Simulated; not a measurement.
## WS2 (2H monolayer): band edges against the vacuum level

How far do hybrids and GW move each band edge of WS2 (2H monolayer) on an absolute scale?

Program: an electronic-structure code. Level of theory: density functionals and G0W0, plane waves, PAW, Coulomb interaction cut off across the vacuum. Results are calculated unless marked as measured.

Most raw output is cut from this account.

## Step 1: The starting structure

The cell holds 3 atoms: 1 W and 2 S. Its edges and angles: a = 3.160 Å, b = 3.160 Å, c = 29.500 Å, α = 90.0°, β = 90.0°, γ = 120.0°. Vacuum lies along c.

The structure was relaxed with PBE-D3(BJ). In the band run's own cell and settings the largest force is 0.10 eV/Å. The runs that relaxed it are not among those shown. Spin-orbit coupling is left out unless a step names it. The default PAW set here is soft_1. Its files were made with PBE. The Coulomb interaction is cut off across the vacuum.

## Step 2: PBE, 9×9×1 mesh

The cheap functional maps the bands first; the places of the edges decide which points the dearer methods must see.

This step: DFT, PBE, plane waves, PAW.

Contents of input.yaml:

```yaml
crystal:
  lattice:
    - [3.1595844347, 0.0, 0.0]
    - [-1.5797922173, 2.7362803858, 0.0]
    - [0.0, 0.0, 29.5]
  atoms:
    - { symbol: W, position: [0.3333333333, 0.6666666667, 0.5] }
    - { symbol: S, position: [0.6666666667, 0.3333333333, 0.5534269388] }
    - { symbol: S, position: [0.6666666667, 0.3333333333, 0.4465730612] }
  periodic: [true, true, false]
kpoints:
  mp_grid: { grid: [9, 9, 1] }
  band_path:
    path:
      - [0, 0, 0]
      - [0.5, 0, 0]
      - [0.3333333333333, 0.3333333333333, 0]
      - [0, 0, 0]
    npoints: 10
hamiltonian:
  xc: pbe
  pseudopotentials: { kind: paw, paw: { folder: "./paw" } }
scf:
  occupations: { method: fermi_dirac, width: 0.02 }
  n_extra_bands: 5
output:
  eigenvalues: true
  forces: true
  stress: true
  write_density: true
  write_potential: true
  elf: true
  volumetric_format: npy
```

The run is started by

```sh
$ dft run input.yaml --threads 3 --pin off --max-ram 92160MiB --backend cuda --events-out ev --progress --plain --runs-dir out --devices 1 --max-vram 13GiB
```

It took 12 s on 1 × NVIDIA H100 80GB HBM3 (shared by 6 runs) with 3 threads of AMD EPYC 7R13 (Zen 3), shared host; peak memory 0.98 GiB; 3.2 s of CPU time.

This step gave:

```
filled bands                    : 13
gap                             : 1.920 eV
valence top at                  : K
conduction bottom at            : K
least direct gap                : 1.920 eV
cell height                     : 29.5 Å
thickness between outer atoms   : 3.152 Å
ionisation potential (top face) : 5.685 eV
electron affinity (top face)    : 3.765 eV
```

The gap is direct, at (0.333, 0.333, 0.000).

Table of planar mean of the electrostatic potential energy by height above the sheet's middle:

```tsv
height above the sheet's middle (Å)	planar mean of the electrostatic potential energy (eV)
-5	-0.00147
-4	-0.0265
-3	-0.589
-2	-11.0
-1	-12.7
0	-20.6
1	-12.7
2	-11.0
3	-0.589
4	-0.0265
5	-0.00147
```

## Step 3: HSE06, 9×9×1 mesh

The screened hybrid is the usual rung above semilocal functionals: a quarter of exact exchange, cut off beyond a few ångström.

This step: DFT, HSE06, plane waves, PAW.

Edit input.yaml of step 2 so:

```diff
@@ -13,13 +13,9 @@
   band_path:
-    path:
-      - [0, 0, 0]
-      - [0.5, 0, 0]
-      - [0.3333333333333, 0.3333333333333, 0]
-      - [0, 0, 0]
-    npoints: 10
+    path: [[0.0, 0.0, 0.0], [0.5, 0.0, 0.0], [0.3333333333, 0.3333333333, 0.0]]
+    npoints: 1
 hamiltonian:
-  xc: pbe
+  xc: hse06
   pseudopotentials: { kind: paw, paw: { folder: "./paw" } }
 scf:
-  occupations: { method: fermi_dirac, width: 0.02 }
+  occupations: { method: fixed }
   n_extra_bands: 5
@@ -27,4 +23,2 @@
   eigenvalues: true
-  forces: true
-  stress: true
   write_density: true
```

It took 39 s on 1 × NVIDIA H100 80GB HBM3 (shared by 6 runs) with 3 threads; peak memory 1.5 GiB; 20 s of CPU time.

Numbers from this step:

```
gap                             : 2.416 eV
valence top at                  : K
conduction bottom at            : K
least direct gap                : 2.416 eV
cell height                     : 29.5 Å
thickness between outer atoms   : 3.152 Å
ionisation potential (top face) : 6.090 eV
electron affinity (top face)    : 3.674 eV
exact-exchange fraction         : 0.25
```

The gap stands +0.50 eV against PBE.

## Step 4: G0W0@PBE, 217 bands, 9×9×1 mesh

Now the one-shot GW correction: screening in the RPA, then the self-energy of the levels asked for.

This step: G0W0 on PBE, plane waves, PAW.

Contents of input.yaml:

```yaml
crystal:
  lattice:
    - [3.1595844347, 0.0, 0.0]
    - [-1.5797922173, 2.7362803858, 0.0]
    - [0.0, 0.0, 29.5]
  atoms:
    - { symbol: W, position: [0.3333333333, 0.6666666667, 0.5] }
    - { symbol: S, position: [0.6666666667, 0.3333333333, 0.5534269388] }
    - { symbol: S, position: [0.6666666667, 0.3333333333, 0.4465730612] }
  periodic: [true, true, false]
kpoints:
  mp_grid: { grid: [9, 9, 1] }
hamiltonian:
  xc: pbe
  pseudopotentials: { kind: paw, paw: { folder: "./paw" } }
scf:
  occupations: { method: fixed }
gw:
  n_empty_bands: 204
  ecut_chi: 50
  qp_bands: [v2, c2]
  qp_kpoints: band_edges
  screening: { model: contour_deformation }
```

Run time: 27 s. Hardware: 1 × NVIDIA H100 80GB HBM3 (shared by 6 runs) with 3 threads; peak memory 1.4 GiB.

Numbers from this step:

```
bands summed                                 : 217
plane waves in the screening matrix          : 197
G0W0 gap on the mesh                         : 2.765 eV
k of the valence top                         : 0.3333, 0.3333, 0
k of the conduction bottom                   : 0.3333, 0.3333, 0
starting gap on the mesh                     : 1.920 eV
least direct G0W0 gap on the computed points : 2.765 eV
```

The gap on the mesh goes from 1.92 eV to 2.76 eV, a correction of +0.84 eV. Between the two edge states, bare exchange in place of the xc potential would open the gap by 4.74 eV, and correlation takes back 3.90 eV.

## Step 5: G0W0@PBE, 507 bands, 9×9×1 mesh

Bands and screening cutoff are moved together, since each hides the error of the other.

Edit input.yaml of step 4 so:

```diff
@@ -17,5 +17,6 @@
   occupations: { method: fixed }
+  convergence: { dr2_threshold: 1.0e-10 }
 gw:
-  n_empty_bands: 204
-  ecut_chi: 50
+  n_empty_bands: 494
+  ecut_chi: 90.0
   qp_bands: [v2, c2]
```

It took 61 s on 1 × NVIDIA H100 80GB HBM3 (shared by 6 runs) with 3 threads; peak memory 2.3 GiB.

This step gave:

| Item | Value |
| --- | --- |
| bands summed | 507 |
| plane waves in the screening matrix | 543 |
| G0W0 gap on the mesh | 2.748 eV |
| k of the valence top | 0.3333, 0.3333, 0 |
| k of the conduction bottom | 0.3333, 0.3333, 0 |
| starting gap on the mesh | 1.920 eV |
| least direct G0W0 gap on the computed points | 2.748 eV |

Against the run with 9×9×1 mesh, 204 empty bands, screening to 50 eV, the gap moves by −0.017 eV.

## Step 6: Edges on one scale

Energies in eV below the vacuum level of the top face. Times are wall times on 1 × NVIDIA H100 80GB HBM3 (shared by 6 runs) with 3 threads of AMD EPYC 7R13 (Zen 3), shared host, good to a factor of about two.

```tsv
level	mesh	ionisation potential	electron affinity	difference	time
PBE	9×9×1	5.69	3.77	1.92	12 s
HSE06	9×9×1	6.09	3.67	2.42	39 s
G0W0@PBE, 217 bands	9×9×1	5.68	2.92	2.76	27 s
G0W0@PBE, 507 bands	9×9×1	5.96	3.21	2.75	61 s
```

## Step 7: What came out

| Quantity | Value |
| --- | --- |
| PBE | IP 5.69 eV, EA 3.77 eV |
| HSE06 | IP 6.09 eV, EA 3.67 eV |
| G0W0@PBE, 507 bands (short of the band limit) | IP 5.96 eV, EA 3.21 eV |
| estimated G0W0 limit | IP 6.17 eV, EA 3.44 eV |
| known limits | not at the basis limit; coarse mesh for a sheet; no spin-orbit coupling |

What this shows: From 217 to 507 bands the ionisation potential grows by +0.28 eV while the gap changes by −0.02 eV. A line in one over the bands estimates limits of 6.17 eV and 3.44 eV. Against PBE, G0W0 at that limit moves the valence edge by −0.49 eV and the conduction edge by +0.33 eV. Absolute G0W0 levels, the valence edge above all, usually converge more slowly with bands than the gap, and all values hold for this one mesh. The mesh in the plane is coarse for a sheet; gap and any exciton binding can still move on denser ones. The many-body steps are scalar-relativistic: spin-orbit coupling is not in them.

[Paths, hosts, dates, memory and timing lines, banners, echoed tables and standing remarks are left out of the program output.]

[Logs are printed without paths, hosts, clocks, repeated set-up lines and the standing remarks that a program may print on its own settings, such as how far it seeks lower states.]

[Runs of the session that timed out or met a known fault of the program may be left out.]

[Cells called generated may have been cut or substituted from an entry of the Crystallography Open Database or the Materials Project.]

[Hosts, paths, dates, database ids (printed as entryN), source tags and the programs' standing remarks are cut or masked in the printed files.]
